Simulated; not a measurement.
# Phonon-limited resistivity of ZnSiW in the AlB2 type, part 2 of 4

Aim: how strongly do electrons couple to phonons in ZnSiW in the AlB2 type, and what resistivity does that give?

DFT PBE, scalar-relativistic, plane waves, PAW; PAW set soft_1.

So far. Step 2 (Rough relaxation): The largest force is now zero by symmetry and the largest stress component 0.33 GPa. Step 3 (Relaxing cell and atoms): The largest force is now zero by symmetry and the largest stress component 0.0040 GPa. The relaxed cell has a = 4.326, c = 2.625 Å (conventional setting).

The structure was built from a prototype and need not be the compound's stable phase.

## (4) Tight relaxation

No force is left; the cell is relaxed once more with another smearing and tight thresholds.

The input, input.yaml:

```yaml
crystal:
  lattice:
    - [4.3262182497, 0.0, 0.0]
    - [-2.1631091249, 3.7466149065, 0.0]
    - [0.0, 0.0, 2.6248919388]
  atoms:
    - { symbol: W, position: [0.0, 0.0, 0.0] }
    - { symbol: Si, position: [0.3333333333, 0.6666666667, 0.5] }
    - { symbol: Zn, position: [0.6666666667, 0.3333333333, 0.5] }
kpoints:
  mp_grid: { grid: [9, 9, 12] }
hamiltonian:
  xc: pbe
  pseudopotentials: { kind: paw, paw: { folder: soft_1 } }
scf:
  occupations: { method: methfessel_paxton, width: 0.2 }
output:
  forces: true
  stress: true
  eigenvalues: true
relax:
  adjacent_minimum: "off"
  f_tol: 0.001
  max_steps: 60
  cell: { stress_tol: 0.01 }
```

On the command line:

```bash
> dft run input.yaml --threads 4 --pin off --max-ram 12288MiB --backend cpu --events-out ev --progress --plain --runs-dir out
```

Numbers of over 12 decimals in the logs are rounded to 6 here.

What it wrote:

```text
[the first part of the log is left out]
  E_vxc        = -333.112733  (∫ρ·V_xc dr)
  E_paw        = -10984.491784  (= ΣΔE_a)
  E_vpaw       = -579.897339  (= ΣTr[D̂ρ^β])
  E_aug_tail   = -0.000062  (compensation charges beyond the density's cutoff)
  E_ewald      = -2805.146881
  E_smearing   = -0.004626  (= −TS)
  E_closure    = -0.000000  (closes the sum)
  Σ components = -14339.957004   (vs F -14339.957004, Δ=0.00e0)
[...]
--- Stress (GPa, compression-positive) ---
       -0.007131      -0.000000      -0.000000
       -0.000000      -0.007131      -0.000000
       -0.000000      -0.000000      -0.004422
  P = ⅓ Tr σ = -0.0062 GPa (-0.062 kbar)
--- Band table (eV; the first three rows and the last of 84) ---
[...]
--- Relaxed structure (3 steps of the walk, 3 accepted, 1 SCFs on fresh bases) ---
[...]
cell:  # Å, volume = 42.5475 Å³
    - [4.326659, 2.8870637997066756e-11, 0.0]
    - [-2.163329, 3.746996, 0.0]
    - [0.0, 0.0, 2.624446]
  atoms:
    - { symbol: W, position: [0, 0, 0.0] }
    - { symbol: Si, position: [0.333333, 0.666667, 0.5] }
    - { symbol: Zn, position: [0.666667, 0.333333, 0.5] }
```

The job ended after 9.7 s (4 threads of Arm Neoverse V1, shared host; peak memory 0.43 GiB; 37 s of CPU time).

Little changed from the start: no atom moved by 0.005 Å and no cell edge by 0.1 %.

This step gave:

- pressure: -0.006228 GPa

The largest force is now zero by symmetry and the largest stress component 0.0071 GPa, small enough for phonons.

## (5) Phonons by linear response: q 2×2×2, k 4×4×6

Before any scattering is computed, the phonons show whether the structure is a minimum.

The input, input.yaml:

```yaml
crystal:
  lattice:
    - [4.3266587281, 0.0, 0.0]
    - [-2.1633293641, 3.746996372, 0.0]
    - [0.0, 0.0, 2.6244460883]
  atoms:
    - { symbol: W, position: [0.0, 0.0, 0.0] }
    - { symbol: Si, position: [0.3333333333, 0.6666666667, 0.5] }
    - { symbol: Zn, position: [0.6666666667, 0.3333333333, 0.5] }
kpoints:
  mp_grid: { grid: [4, 4, 6] }
hamiltonian:
  xc: pbe
  pseudopotentials: { kind: paw, paw: { folder: soft_1 } }
scf:
  occupations: { method: methfessel_paxton, width: 0.2 }
output:
  eigenvalues: true
phonons:
  method: dfpt
  qmesh: [2, 2, 2]
  temperatures: { t_max: 1000, t_step: 50 }
  qpath:
    path:
      - [[0.0, 0.0, 0.0], [0.5, 0.0, 0.0], [0.33333333, 0.33333333, 0.0], [0.0, 0.0, 0.0], [0.0, 0.0, 0.5], [0.5, 0.0, 0.5], [0.33333333, 0.33333333, 0.5], [0.0, 0.0, 0.5]]
      - [[0.5, 0.0, 0.5], [0.5, 0.0, 0.0]]
      - [[0.33333333, 0.33333333, 0.5], [0.33333333, 0.33333333, 0.0]]
    npoints: 10
```

What it wrote:

```text
Warning: phonons: the dynamical matrix that this run interpolates holds no multipole term above the dipole-dipole one, and a site of this crystal is no centre of inversion, so its interpolated transverse optical and acoustic branches and sound speeds can stay off near Gamma, and the density of states and the thermodynamics with them. What a run solves at a wave vector of phonons.qpoints, Gamma apart, where the deck admits one, is free of this, and under fd what a larger phonons.supercell samples
[...]
Crystal: 3 atoms, lattice volume = 42.547 Å³
Basis set: ecut = 420 eV, 855 PW (Γ), exchange–correlation on 60×60×36 points (8 copies of the dense FFT grid, shifted against one another)
Bands: 19, of which v1, the nominal top of the filled ones, is band 15 counted from 1 (14 counted from 0)
Symmetry: 12 space group operations
k-points: 16 of 96 (time reversal used)
[...]
SCF iter   1: F=—  HF=-14340.405616 eV  |F-HF|=—  |Δ(HF+E_count)|=         —  Δρ=5.52e-2  dr2=1.66e0  ethr=3.10e-3  ⟨swp⟩=5.1  Hψ=1583  notcnv=0
[...]
SCF iter  10: F=-14339.960140 eV  HF=-14339.960140 eV  |F-HF|=9.09e-12  |Δ(HF+E_count)|=  9.09e-12  S|Δr|=    0.00e0  Δρ=6.57e-8  dr2=2.02e-12  ethr=1.00e-12  ⟨swp⟩=6.0  Hψ=1410  notcnv=0
SCF 1 converged in 10 iterations: F = -14339.960140 eV  dr2 = 2.02e-12
[...]
SCF iter   1: F=—  HF=-14339.960129 eV  |F-HF|=—  |Δ(HF+E_count)|=         —  Δρ=1.91e-6  dr2=3.32e-9  ethr=5.87e-7  ⟨swp⟩=2.4  Hψ=2300  notcnv=0
eigensolver tolerance schedule: the retry pair's looser diagonalisation over-reported the residual by 53085.67 of it (diagonalisation noise at an unbounded share of the residual, at the tolerance the schedule requests for it); recorded, not acted on — ethr = c·dr2/N_el stays at c = 1.0e-1
[...]
SCF iter   2: F=—  HF=-14339.960140 eV  |F-HF|=—  |Δ(HF+E_count)|=   1.13e-5  S|Δr|=    0.00e0  Δρ=1.87e-6  dr2=3.21e-9  ethr=1.11e-11  ⟨swp⟩=3.4  Hψ=737  notcnv=0
[...]
SCF iter   8: F=-14339.960140 eV  HF=-14339.960140 eV  |F-HF|=7.28e-12  |Δ(HF+E_count)|=  1.27e-11  S|Δr|=    0.00e0  Δρ=9.93e-8  dr2=8.98e-12  ethr=1.00e-12  ⟨swp⟩=1.6  Hψ=768  notcnv=0
SCF 2 converged in 8 iterations: F = -14339.960140 eV  dr2 = 8.98e-12
phonons: the bands overlap, so this run is a metal and interpolates without the dipole-dipole term. If the crystal is really an insulator or semiconductor, its LO-TO splitting is missing
NSCF: frozen V_eff on 16 k-points
[...]
DFPT response loops at q = (0, 0, 0) (fractional): preconditioner auto → Kerker (q_TF=auto, 2.574 Å⁻¹) (partly filled bands, converged f_vac=0.000); β = 1.00, the filter's whole step (`scf.mixing.beta` (0.50) is not read by the response loops under this deck's `scf.mixing.preconditioner`; to damp them name `kerker` or `kerker_dos`, under which they read `scf.mixing.beta`, and type it under 1.00, their step now; both keys bind the ground state too); Broyden in place of MSR1
[...]
SCF converged after 10 iterations
Stability not checked: this state was not tested for a lower state beside it, because cold or Methfessel-Paxton smearing, or corrected tetrahedra, fill the levels in a way that the test cannot read (fill_not_monotonic; see scf.lower_state_search)
Free energy (F): -14339.960140 eV
[...]
Internal energy: -14339.964740 eV  (E = F + TS)
E sigma→0 (E₀):  -14339.961290 eV
Entropy (-TS):   0.004599 eV (1.533 meV/atom)
Fermi energy:    16.247138 eV
Step filling:    the computed levels leave a gap of 0.2004 eV = 1.0 smearing widths at the electron count; against every level under it full and every level over it empty, smearing changes F+E_penalty+E_count by +4.202 meV and its σ→0 estimate by +3.052 meV
[...]
--- Band table (eV; the first three rows and the last of 16) ---
  k-point 0: bands = [... 11 lower, 11.3956, 11.8230, 14.2512, 16.9782, 16.9782, 18.8520, 18.8520, 21.2580]
  k-point 1: bands = [... 11 lower, 12.0087, 13.1005, 14.7612, 15.3212, 15.3212, 19.2362, 20.3037, 20.3037]
  k-point 2: bands = [... 11 lower, 13.3934, 13.3934, 13.7492, 13.7492, 16.0405, 18.9878, 19.1056, 19.1056]
  k-point 15: bands = [... 11 lower, 11.2199, 13.4406, 13.5179, 16.4726, 16.7885, 16.8709, 18.8417, 19.1456]
--- Phonons (Γ-DFPT): 6 representative perturbations + reference (Σ response iterations 20) ---
  ASR residual: 5.432e-5 → 0.000e0 eV/Å²; symmetrization residual: 6.421e-6 eV/Å²
  ASR residual per site (eV/Å²): 5.43e-5 4.25e-5 3.36e-5
  Γ frequencies (cm⁻¹): -53.08 0.00 0.00 0.00 109.32 151.61 151.61 307.39 307.39
--- Phonons (arbitrary-q DFPT): 4 irreducible q on the 2×2×2 mesh ---
  q = [0.0000, 0.0000, 0.0000] (star 1, of the zone-centre solve; hermiticity 1.34e-6, symmetrization 1.46e-10): -53.08 -0.00 0.00 0.00 109.32 151.61 151.61 307.39 307.39
  q = [0.0000, 0.0000, -0.5000] (star 1, 6 solved perturbations in 132 linear systems a pass and spin channel, the states on 28 of 96 k-point pairs; hermiticity 4.76e-7, symmetrization 4.43e-10): -97.84 -97.84 139.08 139.08 175.43 216.02 279.41 279.41 279.69
  q = [0.0000, -0.5000, 0.0000] (star 3, 9 solved perturbations on 28 of 96 k-point pairs; hermiticity 6.44e-7, symmetrization 1.75e-10): 38.81 55.89 67.08 104.20 133.86 154.64 189.62 320.36 323.02
[...]
sum rule: each row above includes the acoustic sum rule's correction from the zone centre's row sums; it moved no ω² by more than (0.64 cm⁻¹)²
  mesh force constants: q→R imaginary residual 9.73e-18; ASR residual 5.432e-5 → 0.000e0 eV/Å²; symmetrization residual 7.105e-15 eV/Å²
  interpolated dispersion: 93 rows × 9 modes
  density of states and harmonic sums: on the 18×18×24 q-mesh, interpolated from the force constants of a 2×2×2 supercell (no non-analytic term)
  largest difference from the sums on the solved wave vectors: F 2.27e-2 eV, S 5.57e-5 and C_V 3.31e-5 eV/K
  zero-point energy: 0.093236 eV/cell   skipped modes (ω ≤ 0): 222, of them read as no rigid motion or as one in doubt: 219 (3.666e-1 modes/cell left out, lowest -97.84 cm⁻¹)   left out of the sums: 4.08e-2 of the cell's modes: C_V's classical limit lies that fraction below 3 k_B per atom; for a crystal, a wire or a layer, F and S can be off by more, and a phonons.interpolated_qmesh denser along its periods is the remedy for the sampling
```

The job ended after 24 s (4 threads; peak memory 0.48 GiB).

Reading the cycles: dr2 is the Hartree energy of the density residual (eV), the measure of convergence; HF is the Harris–Foulkes estimate of the energy, which meets the free energy F at convergence.

Numbers from this step:

```
share of imaginary modes in the plain interpolation between solved wavevectors : 0.0414
highest frequency, solved or plainly interpolated                              : 337.2 cm⁻¹
```

Solved on the 2×2×2 mesh alone; all other wavevectors are interpolated. The phonon branches at the labelled points (cm⁻¹):

```tsv
point	branch 1	branch 2	branch 3	branch 4	branch 5	branch 6	branch 7	branch 8	branch 9
Γ	-53	0	0	0	109	152	152	307	307
halfway	-21	40	44	100	106	155	174	312	314
M	39	56	67	104	134	155	190	320	323
halfway	42	59	81	103	128	146	203	310	333
K	45	62	98	102	121	139	213	305	337
halfway	7	46	54	105	106	154	182	309	320
Γ	-53	0	0	0	109	152	152	307	307
halfway	-61	-61	135	142	142	161	195	294	294
A	-98	-98	139	139	175	216	279	279	280
halfway	-68	70	132	155	184	217	254	282	283
L	16	125	126	169	199	217	226	286	287
halfway	64	121	125	178	199	214	223	272	298
H	104	104	124	189	200	208	218	266	303
halfway	-48	85	130	161	186	217	247	277	289
A	-98	-98	139	139	175	216	279	279	280
jump to L	16	125	126	169	199	217	226	286	287
halfway	49	113	140	143	155	178	192	304	305
M	39	56	67	104	134	155	190	320	323
jump to H	104	104	124	189	200	208	218	266	303
halfway	90	105	124	159	164	164	204	286	320
K	45	62	98	102	121	139	213	305	337
```

The phonon branches as a text plot (rows in cm⁻¹):

```
    328 |    *********                                 **   *****
    310 |***** *************             **         **** ***   **
    292 |                   ***     *****  ***   ***        ***
    274 |                      *****   **********        ***
    256 |                     *    *         *
    238 |                           **      *
    219 |        **          *  *******************      *     **
    201 |      **  *        * **     *******     ****    ******
    183 |   ***     **       *  *****   ********* **********
    165 | **          **    * **    ****    **   *** *      *
    147 |***************************          ***   *****    ****
    129 |    *******       **     ************** *** ** ***** ***
    111 |******************          *  *****      **************
     93 |  *     ***       *        *    **  *        *   ***** *
     74 | *   ***   * *   *        *    *  *           **     ***
     56 |   ********** *  *                         *****       *
     38 |  ********* **  *             *           *    *
     20 |** *       * **              *     *    **
      2 |*           *  *
    -16 |                **
    -34 | **          *  * *         *        *
    -52 |*             **   *     * *        *
    -71 |                    *     *           *
    -89 |                     *****           ***
         Γ    M   K     Γ       A     L  H     A|L     M|H      K
```

Lowest modes at the softest wavevector of the mesh. The modes at q = (0.000, 0.000, 0.500) (shares of kinetic energy by element, %) (negative means imaginary):

```tsv
mode	frequency (cm⁻¹)	W %	Si %	Zn %
1	-97.8	100	0	0
2	-97.8	100	0	0
3	139.1	0	30	70
4	139.1	0	30	70
5	175.4	0	18	82
6	216.0	100	0	0
```

Displacements in mode 1 (-97.8 cm⁻¹), the largest set to 1, in the home cell:
```
W1  0.59 1.00 0.00
Si2 0.00 0.00 0.00
Zn3 0.00 0.00 0.00
```

Displacements in mode 4 (139.1 cm⁻¹), the largest set to 1, in the home cell (x, y, z of the real part, then of the imaginary part):
```
W1   0.00  0.00  0.00  0.00  0.00  0.00
Si2 -0.10  1.00  0.00  0.03  0.00  0.00
Zn3 -0.10  1.00  0.00  0.03  0.00  0.00
```

Among the solved wavevectors the lowest mode, translations apart, is -97.8 cm⁻¹, imaginary.

## (6) Phonons by linear response: q 3×3×3, k 6×6×9

An imaginary mode on so few k-points may come from the sampling, so the phonons are repeated with another q and k mesh.

Edit input.yaml of step 5 so:

```diff
@@ -10,3 +10,3 @@
 kpoints:
-  mp_grid: { grid: [4, 4, 6] }
+  mp_grid: { grid: [6, 6, 9] }
 hamiltonian:
@@ -20,3 +20,3 @@
   method: dfpt
-  qmesh: [2, 2, 2]
+  qmesh: [3, 3, 3]
   temperatures: { t_max: 1000, t_step: 50 }
```

What it wrote:

```text
[...]
Crystal: 3 atoms, lattice volume = 42.547 Å³
Basis set: ecut = 420 eV, 855 PW (Γ), exchange–correlation on 60×60×36 points (8 copies of the dense FFT grid, shifted against one another)
Bands: 19, of which v1, the nominal top of the filled ones, is band 15 counted from 1 (14 counted from 0)
Symmetry: 12 space group operations
k-points: 35 of 324 (time reversal used)
[...]
SCF iter   1: F=—  HF=-14340.437390 eV  |F-HF|=—  |Δ(HF+E_count)|=         —  Δρ=5.69e-2  dr2=1.80e0  ethr=3.10e-3  ⟨swp⟩=5.1  Hψ=3453  notcnv=0
[...]
SCF iter  10: F=-14339.964117 eV  HF=-14339.964117 eV  |F-HF|=5.46e-12  |Δ(HF+E_count)|=  3.64e-12  S|Δr|=    0.00e0  Δρ=7.35e-8  dr2=9.34e-13  ethr=1.00e-12  ⟨swp⟩=5.8  Hψ=3002  notcnv=0
SCF 1 converged in 10 iterations: F = -14339.964117 eV  dr2 = 9.34e-13
[...]
SCF iter   8: F=-14339.964117 eV  HF=-14339.964117 eV  |F-HF|=9.09e-12  |Δ(HF+E_count)|=  1.82e-12  S|Δr|=    0.00e0  Δρ=6.69e-8  dr2=4.29e-12  ethr=1.00e-12  ⟨swp⟩=2.5  Hψ=1400  notcnv=0
SCF 2 converged in 8 iterations: F = -14339.964117 eV  dr2 = 4.29e-12
[...]
SCF converged after 10 iterations
[...]
Free energy (F): -14339.964117 eV
[...]
Internal energy: -14339.966122 eV  (E = F + TS)
E sigma→0 (E₀):  -14339.964618 eV
Entropy (-TS):   0.002004 eV (0.668 meV/atom)
Fermi energy:    16.193233 eV
[...]
--- Band table (eV; the first three rows and the last of 35) ---
  k-point 0: bands = [... 11 lower, 11.3850, 11.8598, 14.2584, 16.9791, 16.9791, 18.8463, 18.8463, 21.2312]
  k-point 1: bands = [... 11 lower, 11.6659, 12.4689, 14.4844, 16.0373, 16.0373, 19.6883, 19.6883, 20.7518]
  k-point 2: bands = [... 11 lower, 12.4389, 13.7730, 14.6381, 14.6381, 15.1249, 18.1366, 20.3748, 20.3748]
  k-point 34: bands = [... 11 lower, 11.6110, 13.5883, 13.7552, 15.9789, 16.9563, 17.3431, 17.9254, 18.7878]
[...]
ASR residual: 7.278e-5 → 0.000e0 eV/Å²; symmetrization residual: 6.043e-6 eV/Å²
  ASR residual per site (eV/Å²): 7.28e-5 4.36e-5 1.73e-6
  Γ frequencies (cm⁻¹): 0.00 0.00 0.00 51.15 110.58 149.10 149.10 294.15 294.15
--- Phonons (arbitrary-q DFPT): 6 irreducible q on the 3×3×3 mesh ---
[...]
interpolated dispersion: 93 rows × 9 modes
[...]
zero-point energy: 0.097845 eV/cell   skipped modes (ω ≤ 0): 3   left out of the sums: 4.29e-5 of the cell's modes: C_V's classical limit lies that fraction below 3 k_B per atom; for a crystal, a wire or a layer, F and S can be off by more, and a phonons.interpolated_qmesh denser along its periods is the remedy for the sampling
```

Run time: 2 min. Hardware: 4 threads; peak memory 0.75 GiB; 7.7 min of CPU time.

Numbers from this step:

| Quantity | Value |
| --- | --- |
| zero point energy | 0.09784 eV/cell |
| share of imaginary modes in the plain interpolation between solved wavevectors | 0 |
| Debye temperature (second moment) | 359 K |

Solved on the 3×3×3 mesh alone; all other wavevectors are interpolated. The phonon branches at the labelled points (cm⁻¹):

```tsv
point	branch 1	branch 2	branch 3	branch 4	branch 5	branch 6	branch 7	branch 8	branch 9
Γ	0	0	0	51	111	149	149	294	294
halfway	28	50	61	94	105	155	180	304	306
M	53	68	75	103	130	154	188	315	322
halfway	61	72	84	102	126	135	204	306	332
K	71	73	94	100	120	122	213	301	337
halfway	34	60	66	101	104	150	189	300	315
Γ	0	0	0	51	111	149	149	294	294
halfway	73	73	140	140	141	166	188	292	292
A	84	84	143	143	187	219	261	289	289
halfway	84	102	136	156	194	225	259	289	289
L	83	114	130	170	203	224	254	291	294
halfway	89	110	128	177	202	220	251	287	299
H	100	102	126	184	202	215	249	286	302
halfway	86	104	134	161	196	225	258	287	292
A	84	84	143	143	187	219	261	289	289
jump to L	83	114	130	170	203	224	254	291	294
halfway	78	114	143	152	161	178	201	303	308
M	53	68	75	103	130	154	188	315	322
jump to H	100	102	126	184	202	215	249	286	302
halfway	95	103	120	163	164	184	200	295	319
K	71	73	94	100	120	122	213	301	337
```

The phonon branches as a text plot (rows in cm⁻¹):

```
    330 |      *****                                         ****
    316 |   ****    **                               ****   *
    302 | ***   ********               *****      ****   *** ****
    288 |*              ***************************      ****
    274 |
    260 |                       *******     *****
    246 |                      *       *****     **      *
    232 |                     *    **                     *
    218 |        **          *  ***  ***************     * *   **
    204 |       *  *          **    *********    *  *    ** ***
    190 |   ****    **      *   ****     *   **** ** ********
    176 |  *          *      ***      *** **     ****
    162 | * **         *    **     ***      **     ***      **
    148 |***  **    ********* *****           ***   *****    *
    133 |     ***  *       ***    ******* *****  *** * **     **
    119 |    *  ****     ***          ** *       **** *  ***** **
    105 |****************          ***  ******       ************
     91 |        ***      **     **    ** ******            *****
     77 |  *  *******       ***********        **********       *
     63 | *************  **                             *
     49 |**  ***    * ***  *                            *
     35 | ***        **  **
     21 |***          ** *
      7 |*              *
         Γ    M   K     Γ       A     L  H     A|L     M|H      K
```

Lowest modes at the softest wavevector of the mesh. The modes at q = (0.333, -0.333, 0.000) (shares of kinetic energy by element, %):

```tsv
mode	frequency (cm⁻¹)	W %	Si %	Zn %
1	36.7	82	13	5
2	62.7	75	4	21
3	67.8	9	82	8
4	103.6	9	5	86
5	114.1	93	1	7
6	155.2	23	24	53
```

Displacements in mode 1 (36.7 cm⁻¹), the largest set to 1, in the home cell (x, y, z of the real part, then of the imaginary part):
```
W1   0.00  0.00  0.92  0.00  0.00  0.35
Si2  0.00  0.00 -0.89  0.00  0.00  0.46
Zn3  0.00  0.00  0.25  0.00  0.00  0.34
```

Displacements in mode 5 (114.1 cm⁻¹), the largest set to 1, in the home cell (x, y, z of the real part, then of the imaginary part):
```
W1   1.00 -0.58  0.00 -0.02  0.01  0.00
Si2  0.19 -0.11  0.00 -0.04  0.02  0.00
Zn3  0.06 -0.03  0.00  0.45 -0.26  0.00
```

Among the solved wavevectors the lowest mode, translations apart, is 36.7 cm⁻¹, so these are real on this k mesh. This mesh lacks the wavevector at which the coarser one was unstable.

(Continued in part 3 of 4.)

[Logs are printed without paths, hosts, clocks, repeated set-up lines and the standing remarks that a program may print on its own settings, such as how far it seeks lower states.]

[Hosts, paths, dates, database ids (printed as entryN), source tags and the programs' standing remarks are cut or masked in the printed files.]
